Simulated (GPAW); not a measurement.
## Pb chain with one Co atom in line: current against bias, fitted and tested on a withheld row

System: Pb chain with one Co atom in line, 10 Pb and 1 Co in the cell. Cell as run: a = 9.000, b = 9.000, c = 31.069 Å, angles 90.0, 90.0, 90.0°, 11 atoms. From the study “Ballistic transport through a Pb chain with one Co atom in line, cheap and dear”.

Method: GPAW LCAO, PAW setups; Landauer transmission from Green's functions with principal layers (ASE), zero bias; GPAW LCAO, PAW setups; Landauer transmission from Green's functions with principal layers (ASE), zero bias (GPAW 26.7.0). Settings shared by all rows: DZP basis, PBE, grid spacing 0.18 Å, smearing width 0.1 eV, energies (-3, 3, 0.075) eV, broadening 0.0001 eV, 1×1×3 SCF mesh, 13 k-points along the leads, period 8.7 Å, temperature 77 K, collinear spin, starting moments 0 0 0 0 0 2 0 0 0 0 0 μB. The geometry was built from estimated bond lengths and not relaxed, so the numbers describe this model structure. Spin-orbit coupling is left out, which matters for the heavy atoms here. The currents use the zero-bias T(E) throughout, which holds only while the bias is small against the distance to the nearest feature. One magnetic start was tried; another order may lie lower.

Current through one cell, from the zero-bias transmission. not self-consistent under bias; the bias window is split evenly.

Computed values, one withheld:

```
bias (V)  current (μA)
     0.1          15.1
     0.2          30.3
     0.5          77.6
       1         158.7
     1.5             ?
       2         287.6
```

**Question.** What current should the row at bias = 1.5 V hold? Fit a suitable law to the other rows.

**Law.** With a transmission fixed at zero bias and a window split evenly, the current is odd in the bias: the first term is the conductance and the next ones follow the change of the transmission across the window. In symbols, I = c1 V + c3 V³ + c5 V⁵, with current in μA.

**Fit.** Least squares on 5 rows gives c1 = 152.743, c3 = 8.73 and c5 = -2.7414.

```
bias (V)  computed     fit  computed − fit
     0.1      15.1   15.28           -0.18
     0.2      30.3   30.62           -0.32
     0.5      77.6   77.38            0.22
       1     158.7  158.73           -0.03
       2     287.6  287.60            0.00
```

In this fit the linear term is a conductance of 1.97 G₀ (G₀ = 77.48 μS).

**Prediction.** At bias = 1.5 V the law predicts 237.76 μA. The computed value is 229.0 μA, 8.76 below the prediction (3.7 % of it). The row lies between fitted rows, so this is an interpolation. The miss is 46 times the rms residual of the fit, 0.19.

So the prediction fails: the law follows the fitted rows but not this one.

Measured cost: 12 min on 1 thread of Intel Xeon Platinum 8488C (Sapphire Rapids), shared host (GPAW, transmission, PBE, LCAO, spin-polarised, CoPb10, 11 atoms, k-mesh 1×1×3, basis dzp, transverse mesh 1×1).

[Logs are printed without paths, hosts, clocks, repeated set-up lines and the standing remarks that a program may print on its own settings, such as how far it seeks lower states.]

[Hosts, paths, dates, database ids (printed as entryN), source tags and the programs' standing remarks are cut or masked in the printed files.]
